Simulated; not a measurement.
# Band gap of WSO (2H monolayer (Janus)) from density functionals to GW, part 2 of 2

Which level of theory is worth its cost for the gap of WSO (2H monolayer (Janus))?

Density functionals, hybrids and G0W0, plane waves, PAW. Known limits of the many-body steps: not at the basis limit; coarse mesh for a sheet; no spin-orbit coupling.

So far. Step 5 (HSE06 on the 6×6×1 mesh): The gap stands +0.59 eV against PBE. Step 6 (PBE0 on the 6×6×1 mesh): The gap stands +1.27 eV against PBE.

In doubt: masses and optical values from hybrid runs of this build are listed as unsure (step 8), which bears on the screening that GW takes from such a start.

## Step 7: G0W0@PBE, 6×6×1 mesh, 436 empty bands, screening to 90 eV, PAW set soft_1 files

G0W0 replaces the xc potential by the self-energy, built once from these orbitals. Only a window of levels is corrected, while the sums run over the empty bands that the input names. This step takes PAW set soft_1 files.

This step: G0W0 on PBE, plane waves, PAW; PAW set soft_1.

File input.yaml:

```yaml
crystal:
  lattice:
    - [3.0054232082, 0.0, 0.0]
    - [-1.5027116041, 2.6027728474, 0.0]
    - [0.0, 0.0, 28.8]
  atoms:
    - { symbol: W, position: [0.3333333333, 0.6666666667, 0.5081420806] }
    - { symbol: O, position: [0.6666666667, 0.3333333333, 0.5486219072] }
    - { symbol: S, position: [0.6666666667, 0.3333333333, 0.4513780928] }
  periodic: [true, true, false]
kpoints:
  mp_grid: { grid: [6, 6, 1] }
hamiltonian:
  xc: pbe
  pseudopotentials: { kind: paw, paw: { folder: soft_1 } }
scf:
  occupations: { method: fixed }
  convergence: { dr2_threshold: 1.0e-10 }
gw:
  n_empty_bands: 436
  ecut_chi: 90.0
  qp_bands: [v2, c2]
  qp_kpoints: band_edges
  screening: { model: contour_deformation }
```

The run is started by

```bash
$ dft run input.yaml --threads 4 --pin off --max-ram 17510MiB --backend cpu --events-out ev --progress --plain --runs-dir out
```

Numbers of over 12 decimals in the logs are rounded to 6 here.

Log:

```text
[...]
Crystal: 3 atoms, lattice volume = 225.286 Å³
Basis set: ecut = 420 eV, 4249 PW (Γ)
Bands: 17, of which v1, the nominal top of the filled ones, is band 13 counted from 1 (12 counted from 0)
Symmetry: 6 space group operations
[...]
k-points: 7 of 36 (time reversal used)
[...]
1    15     -3.3060   -16.0770    -3.7308   -20.5565  0.7316    -2.5428    -2.5574  root
[...]
6    12     -8.8183   -22.6662     3.6843   -18.5404  0.6971    -9.2656    -9.2598  root
     6    13     -6.5573   -20.0562     0.8984   -18.8674  0.7419    -6.8493    -6.8477  root
     6    14     -4.0577   -16.2960    -3.7113   -20.6418  0.7397    -3.4142    -3.4234  root
     6    15     -2.4784   -13.5900    -4.3247   -18.6833  0.7332    -1.6905    -1.7098  root
[key lines of the parts left out:]
SCF converged after 15 iterations
Free energy (F): -11856.779041 eV
Fermi energy:    -5.611191 eV
```

Elapsed: 93 s, on 4 threads of Intel Xeon 6975P-C (Granite Rapids), shared host; peak memory 3.5 GiB.

This step gave:

```yaml
bands_summed: 449
plane_waves_in_the_screening_matrix: 447
g0w0_gap_on_the_mesh: 2.393 eV
k_of_the_valence_top: 0, 0, 0
k_of_the_conduction_bottom: 0.3333, 0.3333, 0
starting_gap_on_the_mesh: 1.553 eV
least_direct_g0w0_gap_on_the_computed_points: 3.358 eV
```

The gap on the mesh goes from 1.55 eV to 2.39 eV, a correction of +0.84 eV. Between the two edge states, bare exchange in place of the xc potential would open the gap by 5.83 eV, and correlation takes back 4.99 eV.

## Step 8: G0W0@HSE06, 6×6×1 mesh, 202 empty bands, screening to 54 eV, PAW set soft_1 files

The same correction from a different start measures what one shot leaves open. Bands and cutoff are not those of the step before, so part of the change comes from them.

This step: G0W0 on HSE06, plane waves, PAW; PAW set soft_1.

Edit input.yaml of step 7 so:

```diff
@@ -13,3 +13,3 @@
 hamiltonian:
-  xc: pbe
+  xc: hse06
   pseudopotentials: { kind: paw, paw: { folder: soft_1 } }
@@ -17,6 +17,5 @@
   occupations: { method: fixed }
-  convergence: { dr2_threshold: 1.0e-10 }
 gw:
-  n_empty_bands: 436
-  ecut_chi: 90.0
+  n_empty_bands: 202
+  ecut_chi: 54.0
   qp_bands: [v2, c2]
```

Log:

```text
[...]
Crystal: 3 atoms, lattice volume = 225.286 Å³
Basis set: ecut = 420 eV, 4249 PW (Γ)
Bands: 17, of which v1, the nominal top of the filled ones, is band 13 counted from 1 (12 counted from 0)
Symmetry: 6 space group operations
[...]
k-points: 7 of 36 (time reversal used)
[...]
1    14     -3.3788   -14.0694    -3.3302   -18.1552  0.7765    -2.6130    -2.6232  root
     1    15     -3.1127   -15.7876    -3.3521   -19.9822  0.7680    -2.2567    -2.2701  root
[...]
6    12     -9.8824   -22.3324     3.4279   -19.2064  0.7401    -9.5824    -9.5806  root
     6    13     -7.1424   -19.9428     1.0294   -19.1126  0.7761    -6.9438    -6.9433  root
     6    14     -4.0073   -16.1486    -3.2794   -20.2244  0.7751    -3.2003    -3.2109  root
     6    15     -2.1376   -13.1082    -3.8927   -17.7275  0.7699    -1.3996    -1.4111  root
[key lines of the parts left out:]
Free energy (F): -11857.797653 eV
Fermi energy:    -6.146527 eV
```

Elapsed: 73 s, on 4 threads; peak memory 2.6 GiB; 4.1 min of CPU time.

This step gave:

| Property | Result |
| --- | --- |
| bands summed | 215 |
| plane waves in the screening matrix | 197 |
| G0W0 gap on the mesh | 2.684 eV |
| k of the valence top | 0, 0, 0 |
| k of the conduction bottom | 0.3333, 0.3333, 0 |
| starting gap on the mesh | 2.139 eV |
| least direct G0W0 gap on the computed points | 3.732 eV |

Against the run with 6×6×1 mesh, 436 empty bands, screening to 90 eV, PAW set soft_1 files on PBE, the gap moves by +0.29 eV, while the start moved by +0.59 eV.

## Step 9: All levels together

Times are wall times on 4 threads of Intel Xeon 6975P-C (Granite Rapids), shared host, good to a factor of about two. G0W0 rows are gaps on the mesh, lowered by the amount that the mesh misses the start's edges, a rough step that assumes the same correction there, and left as they are where G0W0 moved an edge. Each GW time includes its own self-consistent start, and the row with a band path holds that path's cost.

```
     level   mesh  empty bands, cutoff  gap (eV)  least direct gap (eV)   time
       PBE  9×9×1                    -      1.55                   2.33  2.7 s
   PBE+SOC  9×9×1                    -      1.52                   2.18   13 s
    r2SCAN  9×9×1                    -      1.66                   2.54  3.9 s
     HSE06  6×6×1                    -      2.14                   3.12   26 s
      PBE0  6×6×1                    -      2.82                   3.82   26 s
  G0W0@PBE  6×6×1           436, 90 eV      2.39                      -   93 s
G0W0@HSE06  6×6×1           202, 54 eV      2.68                      -   73 s
```

## Step 10: Outcome

```
PBE              : 1.55 eV
PBE+SOC          : 1.52 eV
r2SCAN           : 1.66 eV
HSE06            : 2.14 eV
PBE0             : 2.82 eV
G0W0@PBE         : 2.39 eV (449 bands)
G0W0@HSE06       : 2.68 eV (215 bands)
how G0W0 is read : gap on the mesh, lowered by the amount that the mesh misses the start's edges, a rough step that assumes the same correction there
known limits     : not at the basis limit; coarse mesh for a sheet; no spin-orbit coupling
```

**Reading.** No functional comes within 0.25 eV of G0W0@PBE. Of the functionals, HSE06 lies nearest G0W0@PBE (−0.25 eV), at 0.28 times its time. The G0W0 values span 0.29 eV over their starting points, which themselves span 0.59 eV; the highest and lowest are at different counts of bands, so the spread is not like for like. PBE0 lies 0.68 eV above HSE06, from the long-range exchange that HSE06 screens away. Spin-orbit coupling changes the PBE gap by −0.03 eV; only rows marked SOC hold it. The G0W0 rows differ in bands and cutoff, so their differences hold a basis part of either sign. Bands and cutoff are finite, so the gap is not at the basis limit. The miss can reach some tenths of an eV and take either sign; the mesh is an error of its own. The mesh in the plane is coarse for a sheet; gap and any exciton binding can still move on denser ones.

[Paths, hosts, dates, memory and timing lines, banners, echoed tables and standing remarks are left out of the program output.]

[Logs are printed without paths, hosts, clocks, repeated set-up lines and the standing remarks that a program may print on its own settings, such as how far it seeks lower states.]

[Runs of the session that timed out or met a known fault of the program may be left out.]

[Cells called generated may have been cut or substituted from an entry of the Crystallography Open Database or the Materials Project.]

[Hosts, paths, dates, database ids (printed as entryN), source tags and the programs' standing remarks are cut or masked in the printed files.]
